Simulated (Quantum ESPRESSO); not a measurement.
# In2S2, 2 layers, AA' stacking, stepped through the field along the normal, part 2 of 4

What law, if any, do the results for In2S2, 2 layers, AA' stacking follow against the field along the normal?

Quantum ESPRESSO 7.5; plane-wave DFT, PBE, GBRV ultrasoft pseudopotentials.

So far. Step 2 (Relaxing cell and ions of the reference):  The last row is no step: it is a fresh SCF in the final cell with a new plane-wave basis, +1 meV from the row before.

**3. Self-consistent run, 0 V/Å**

The self-consistent run of this member.

Level of this step: plane-wave DFT, PBE, GBRV ultrasoft pseudopotentials (Quantum ESPRESSO 7.5).

Input file m0.scf.in:

```
&control
  prefix = 'm0.scf'
  outdir = './out'
  pseudo_dir = './pseudo'
  calculation = 'scf'
  tprnfor = .true.
  tefield = .true.
  dipfield = .true.
/
&system
  ibrav = 0
  nat = 8
  ntyp = 2
  ecutwfc = 40
  ecutrho = 200
  occupations = 'smearing'
  smearing = 'fd'
  degauss = 0.002
  edir = 3
  emaxpos = 0.97
  eopreg = 0.04
  eamp = 0.0
  nbnd = 44
/
&electrons
  conv_thr = 1e-09
  mixing_beta = 0.4
  electron_maxstep = 120
  mixing_mode = 'plain'
/
ATOMIC_SPECIES
  S   32.0600  s_pbe_v1.4.uspp.F.UPF
  In  114.8180  in_pbe_v1.4.uspp.F.UPF
CELL_PARAMETERS angstrom
  3.87284362300000 0.00000000000000 0.00000000000000
  -1.93642181200000 3.35398096300000 0.00000000000000
  0.00000000000000 0.00000000000000 30.22511219600000
ATOMIC_POSITIONS crystal
  S   0.333333333300 0.666666666700 0.278691371600
  In  0.000000000000 0.000000000000 0.318174206900
  In  0.000000000000 0.000000000000 0.410776766500
  S   0.333333333300 0.666666666700 0.450101946800
  S   0.000000000000 0.000000000000 0.549898053200
  In  0.333333333300 0.666666666700 0.589223233500
  In  0.333333333300 0.666666666700 0.681825793100
  S   0.000000000000 0.000000000000 0.721308628400
K_POINTS automatic
  6 6 1 0 0 0
```

The run is started by

```console
$ OMP_NUM_THREADS=1 mpirun -n 4 pw.x -nk 2 -in m0.scf.in > m0.scf.out
```

What it wrote:

```text
[banner, memory and clock lines left out]
Program PWSCF v.7.5 starts
[citation notice left out]

[...]
bravais-lattice index     =            0
     lattice parameter (alat)  =       7.3186  a.u.
     unit-cell volume          =    2649.4460 (a.u.)^3
     number of atoms/cell      =            8
     number of atomic types    =            2
     number of electrons       =        76.00
     number of Kohn-Sham states=           44
     kinetic-energy cutoff     =      40.0000  Ry
     charge density cutoff     =     200.0000  Ry
     scf convergence threshold =      1.0E-09
     mixing beta               =       0.4000
     number of iterations used =            8  plain     mixing
     Exchange-correlation=  SLA  PW   PBX  PBC
                           (   1   4   3   4   0   0   0)

[...]
PseudoPot. # 1 for S  read from file:
     ./pseudo/s_pbe_v1.4.uspp.F.UPF
     Pseudo is Ultrasoft + core correction, Zval =  6.0
     Generated by new atomic code, or converted to UPF format
     Using radial grid of  907 points,  6 beta functions with:
                l(1) =   0
                l(2) =   0
                l(3) =   1
                l(4) =   1
                l(5) =   2
                l(6) =   2
     Q(r) pseudized with  8 coefficients,  rinner =    1.300   1.300   1.300
                                                       1.300   1.300

     PseudoPot. # 2 for In read from file:
     ./pseudo/in_pbe_v1.4.uspp.F.UPF
     Pseudo is Ultrasoft + core correction, Zval = 13.0
     Generated by new atomic code, or converted to UPF format
     Using radial grid of  889 points,  6 beta functions with:
                l(1) =   0
                l(2) =   0
                l(3) =   1
                l(4) =   1
                l(5) =   2
                l(6) =   2
     Q(r) pseudized with  6 coefficients,  rinner =    1.400   1.400   1.400
                                                       1.400   1.400

     atomic species   valence    mass     pseudopotential
     S                 6.00    32.06000     S ( 1.00)
     In               13.00   114.81800     In( 1.00)

     No symmetry found

[...]
number of k points=    20  Fermi-Dirac smearing, width (Ry)=  0.0020
[...]
Dense  grid:   126857 G-vectors     FFT dimensions: (  36,  36, 270)

     Smooth grid:    90547 G-vectors     FFT dimensions: (  30,  30, 240)

     Initial potential from superposition of free atoms

     starting charge      69.9999, renormalised to      76.0000

     negative rho (up, down):  4.459E-04 0.000E+00

     Adding external electric field

     Computed dipole along edir(3) :
        Dipole                0.0000 Ry au,          0.0000 Debye
        Dipole field          0.0000 Ry au,

        Potential amp.       -0.0000 Ry
        Total length         54.8325 bohr

     Starting wfcs are   52 randomized atomic wfcs

     per-process dynamical memory:    89.1 Mb

     Self-consistent Calculation

     iteration #  1     ecut=    40.00 Ry     beta= 0.40
     Davidson diagonalization with overlap
     ethr =  1.00E-02,  avg # of iterations =  3.1

     negative rho (up, down):  1.871E-04 0.000E+00

     Adding external electric field

     Computed dipole along edir(3) :
        Dipole                0.0004 Ry au,          0.0011 Debye
        Dipole field          0.0000 Ry au,

        Potential amp.       -0.0002 Ry
        Total length         54.8325 bohr

     total energy              =    -629.03733645 Ry
     estimated scf accuracy    <       7.71558663 Ry

     iteration #  2     ecut=    40.00 Ry     beta= 0.40
[...]
negative rho (up, down):  1.355E-04 0.000E+00

[...]
Dipole               -0.0003 Ry au,         -0.0009 Debye
[...]
total energy              =    -630.58900172 Ry
     estimated scf accuracy    <       0.09933543 Ry

     iteration #  3     ecut=    40.00 Ry     beta= 0.40
[...]
negative rho (up, down):  1.737E-04 0.000E+00

[...]
Dipole                0.0023 Ry au,          0.0058 Debye
[...]
total energy              =    -630.60210008 Ry
     estimated scf accuracy    <       0.03330013 Ry

     iteration #  4     ecut=    40.00 Ry     beta= 0.40
[...]
negative rho (up, down):  2.039E-04 0.000E+00

[...]
Dipole               -0.0011 Ry au,         -0.0027 Debye
[...]
total energy              =    -630.59705079 Ry
     estimated scf accuracy    <       0.05795019 Ry

     iteration #  5     ecut=    40.00 Ry     beta= 0.40
[...]
negative rho (up, down):  1.855E-04 0.000E+00

[...]
Dipole                0.0007 Ry au,          0.0018 Debye
[...]
total energy              =    -630.60466293 Ry
     estimated scf accuracy    <       0.00615802 Ry

     iteration #  6     ecut=    40.00 Ry     beta= 0.40
[...]
negative rho (up, down):  1.591E-04 0.000E+00

[...]
Dipole               -0.0023 Ry au,         -0.0059 Debye
[...]
total energy              =    -630.60511373 Ry
     estimated scf accuracy    <       0.00041327 Ry

[...]
iteration # 11     ecut=    40.00 Ry     beta= 0.40
[...]
negative rho (up, down):  1.470E-04 0.000E+00

[...]
Dipole               -0.0000 Ry au,         -0.0000 Debye
[...]
total energy              =    -630.60523097 Ry
     estimated scf accuracy    <       0.00000065 Ry

     iteration # 12     ecut=    40.00 Ry     beta= 0.40
[...]
negative rho (up, down):  1.469E-04 0.000E+00

[...]
Dipole                0.0000 Ry au,          0.0001 Debye
[...]
total energy              =    -630.60523105 Ry
     estimated scf accuracy    <       0.00000002 Ry

     iteration # 13     ecut=    40.00 Ry     beta= 0.40
[...]
negative rho (up, down):  1.468E-04 0.000E+00

[...]
Dipole                0.0000 Ry au,          0.0000 Debye
[...]
total energy              =    -630.60523105 Ry
     estimated scf accuracy    <          9.8E-09 Ry

     iteration # 14     ecut=    40.00 Ry     beta= 0.40
[...]
negative rho (up, down):  1.468E-04 0.000E+00

[...]
Dipole               -0.0001 Ry au,         -0.0001 Debye
[...]
End of self-consistent calculation

          k = 0.0000 0.0000 0.0000 ( 11425 PWs)   bands (ev):

   -13.8241 -13.8238 -13.6314 -13.6314 -13.6311 -13.6311 -13.5568 -13.5568
   -13.5567 -13.5567 -13.5202 -13.5202 -13.5200 -13.5200 -13.3907 -13.3870
   -13.3395 -13.3395 -13.3393 -13.3393 -12.4224 -12.2766 -12.1643 -12.0642
    -5.2738  -5.0983  -3.0365  -2.6012  -0.7071  -0.7071  -0.5960  -0.5960
    -0.5677  -0.5677  -0.5280  -0.5280  -0.2901   0.3386   1.7905   2.3050
     3.3624   3.4283   5.6658   5.6673

          k = 0.0000 0.1925 0.0000 ( 11345 PWs)   bands (ev):

   -13.8415 -13.8403 -13.7114 -13.7052 -13.6846 -13.6820 -13.6217 -13.6214
   -13.5317 -13.5316 -13.5307 -13.5305 -13.5045 -13.5044 -13.3907 -13.3895
   -13.3416 -13.3415 -13.2782 -13.2779 -12.1084 -11.9731 -11.8780 -11.7882
    -5.0895  -4.9717  -3.0615  -2.9399  -1.8622  -1.6813  -1.5827  -1.2961
    -1.0039  -0.8763  -0.8330  -0.7715  -0.0435   0.3398   2.7207   2.9368
     3.9927   4.1240   4.8169   4.9256

[...]
the Fermi energy is     1.2015 ev

!    total energy              =    -630.60523104 Ry
     estimated scf accuracy    <          7.3E-10 Ry
     smearing contrib. (-TS)   =      -0.00000000 Ry
     internal energy E=F+TS    =    -630.60523104 Ry

     The total energy is F=E-TS. E is the sum of the following terms:
     one-electron contribution =   -3711.36730247 Ry
     hartree contribution      =    1889.74949282 Ry
     xc contribution           =    -184.96603481 Ry
     ewald contribution        =    1375.97861342 Ry
     electric field correction =       0.00000000 Ry

     convergence has been achieved in  14 iterations

     negative rho (up, down):  1.468E-04 0.000E+00

     Forces acting on atoms (cartesian axes, Ry/au):

     atom    1 type  1   force =    -0.00000001    0.00000001   -0.00261690
     atom    2 type  2   force =     0.00000005   -0.00000010   -0.00220018
     atom    3 type  2   force =     0.00000013   -0.00000009    0.00021441
     atom    4 type  1   force =     0.00000001    0.00000001   -0.00039563
     atom    5 type  1   force =    -0.00000005   -0.00000005    0.00039727
     atom    6 type  2   force =    -0.00000006    0.00000007   -0.00023174
     atom    7 type  2   force =    -0.00000009    0.00000015    0.00221044
     atom    8 type  1   force =     0.00000002   -0.00000000    0.00262234

     Total force =     0.004885     Total SCF correction =     0.000084

[...]
```

It took 76 s on 4 MPI ranks of Arm Neoverse V2, shared host; peak memory 0.89 GiB.

Numbers from this step:

```
free energy                          : -8579.8213 eV
Fermi energy                         : 1.202 eV
dipole along the normal              : -2.08e-5 e·Å
valence top, on the run's zero       : 0.3398 eV
conduction bottom, on the run's zero : 1.791 eV
gap by band count                    : 1.451 eV
```

**4. Electrostatic potential, 0 V/Å**

plot_num = 11 writes the bare and Hartree potential, from which vacuum levels or, in a crystal, the mean potential are read.

Input file m0.pot.in:

```
&inputpp
  prefix = 'm0.scf'
  outdir = './out'
  filplot = 'm0.pot.dat'
  plot_num = 11
/
```

The run is started by

```console
$ OMP_NUM_THREADS=1 mpirun -n 4 pp.x -in m0.pot.in > m0.pot.out
```

What it wrote:

```text
[banner, memory and clock lines left out]
Program POST-PROC v.7.5 starts

          URL

     ./out/m0.scf.save/

     IMPORTANT: XC functional enforced from input :
     Exchange-correlation= PBE
                           (   1   4   3   4   0   0   0)
     Any further DFT definition will be discarded
     Please, verify this is what you really want

     negative rho (up, down):  1.468E-04 0.000E+00

     Adding external electric field

     Computed dipole along edir(3) :
        Dipole               -0.0001 Ry au,         -0.0001 Debye
        Dipole field         -0.0000 Ry au,

        Potential amp.        0.0000 Ry
        Total length         54.8325 bohr

     Calling punch_plot, plot_num =  11

     Adding external electric field

     Computed dipole along edir(3) :
        Dipole               -0.0001 Ry au,         -0.0001 Debye
        Dipole field         -0.0000 Ry au,

        Potential amp.        0.0000 Ry
        Total length         54.8325 bohr

     Writing data to file  m0.pot.dat
     Message from routine chdens:
     namelist plot not found or invalid, exiting
```

Wall time 1.2 s (4 MPI ranks); peak memory 0.13 GiB.

Read from the output:

| Property | Result |
| --- | --- |
| slope of the potential above | 3.82e-5 eV/Å |
| upper vacuum line continued to the top atoms, over the valence top | 6.173 eV |
| slope of the potential below | -3.21e-5 eV/Å |
| lower vacuum line continued to the bottom atoms, over the valence top | 6.172 eV |
| vacuum level at the upper face over the valence top of the mesh | 6.173 eV |
| vacuum level at the lower face over the valence top of the mesh | 6.173 eV |

Electrostatic potential energy of an electron, with the sawtooth; zero at the highest filled level of the SCF mesh. The potential energy, planar mean by z:

z (Å), potential energy, planar mean (eV) and a bar from the least value:
```
        0        6.2 ##############################
        1        6.2 ##############################
        2        6.2 ##############################
        3        6.2 ##############################
        4        6.2 ##############################
        5        6.2 ##############################
        6        6.2 ##############################
        7        5.7 #############################
        8       -2.6 #############
        9       -8.1 ##
       10       -7.3 ####
       11        2.8 #######################
       12       -6.9 #####
       13       -8.2 ##
       14       -3.2 ############
       15        5.5 #############################
       16        0.9 ####################
       17       -8.5 ##
       18       -9.4 
       19        2.4 #######################
       20       -4.0 ##########
       21       -8.9 #
       22       -6.4 ######
       23        5.3 ############################
       24        6.1 ##############################
       25        6.2 ##############################
       26        6.2 ##############################
       27        6.2 ##############################
       28        6.2 ##############################
       29        6.2 ##############################
       30        6.2 ##############################
```

(Continued in part 3 of 4.)

[Logs are printed without paths, hosts, clocks, repeated set-up lines and the standing remarks that a program may print on its own settings, such as how far it seeks lower states.]

[Hosts, paths, dates, database ids (printed as entryN), source tags and the programs' standing remarks are cut or masked in the printed files.]

[Maps of the electrostatic potential energy from the unnamed code leave out the sawtooth potential of an applied field or a dipole correction, so their vacuum need not be flat; planar profiles and work functions include it.]
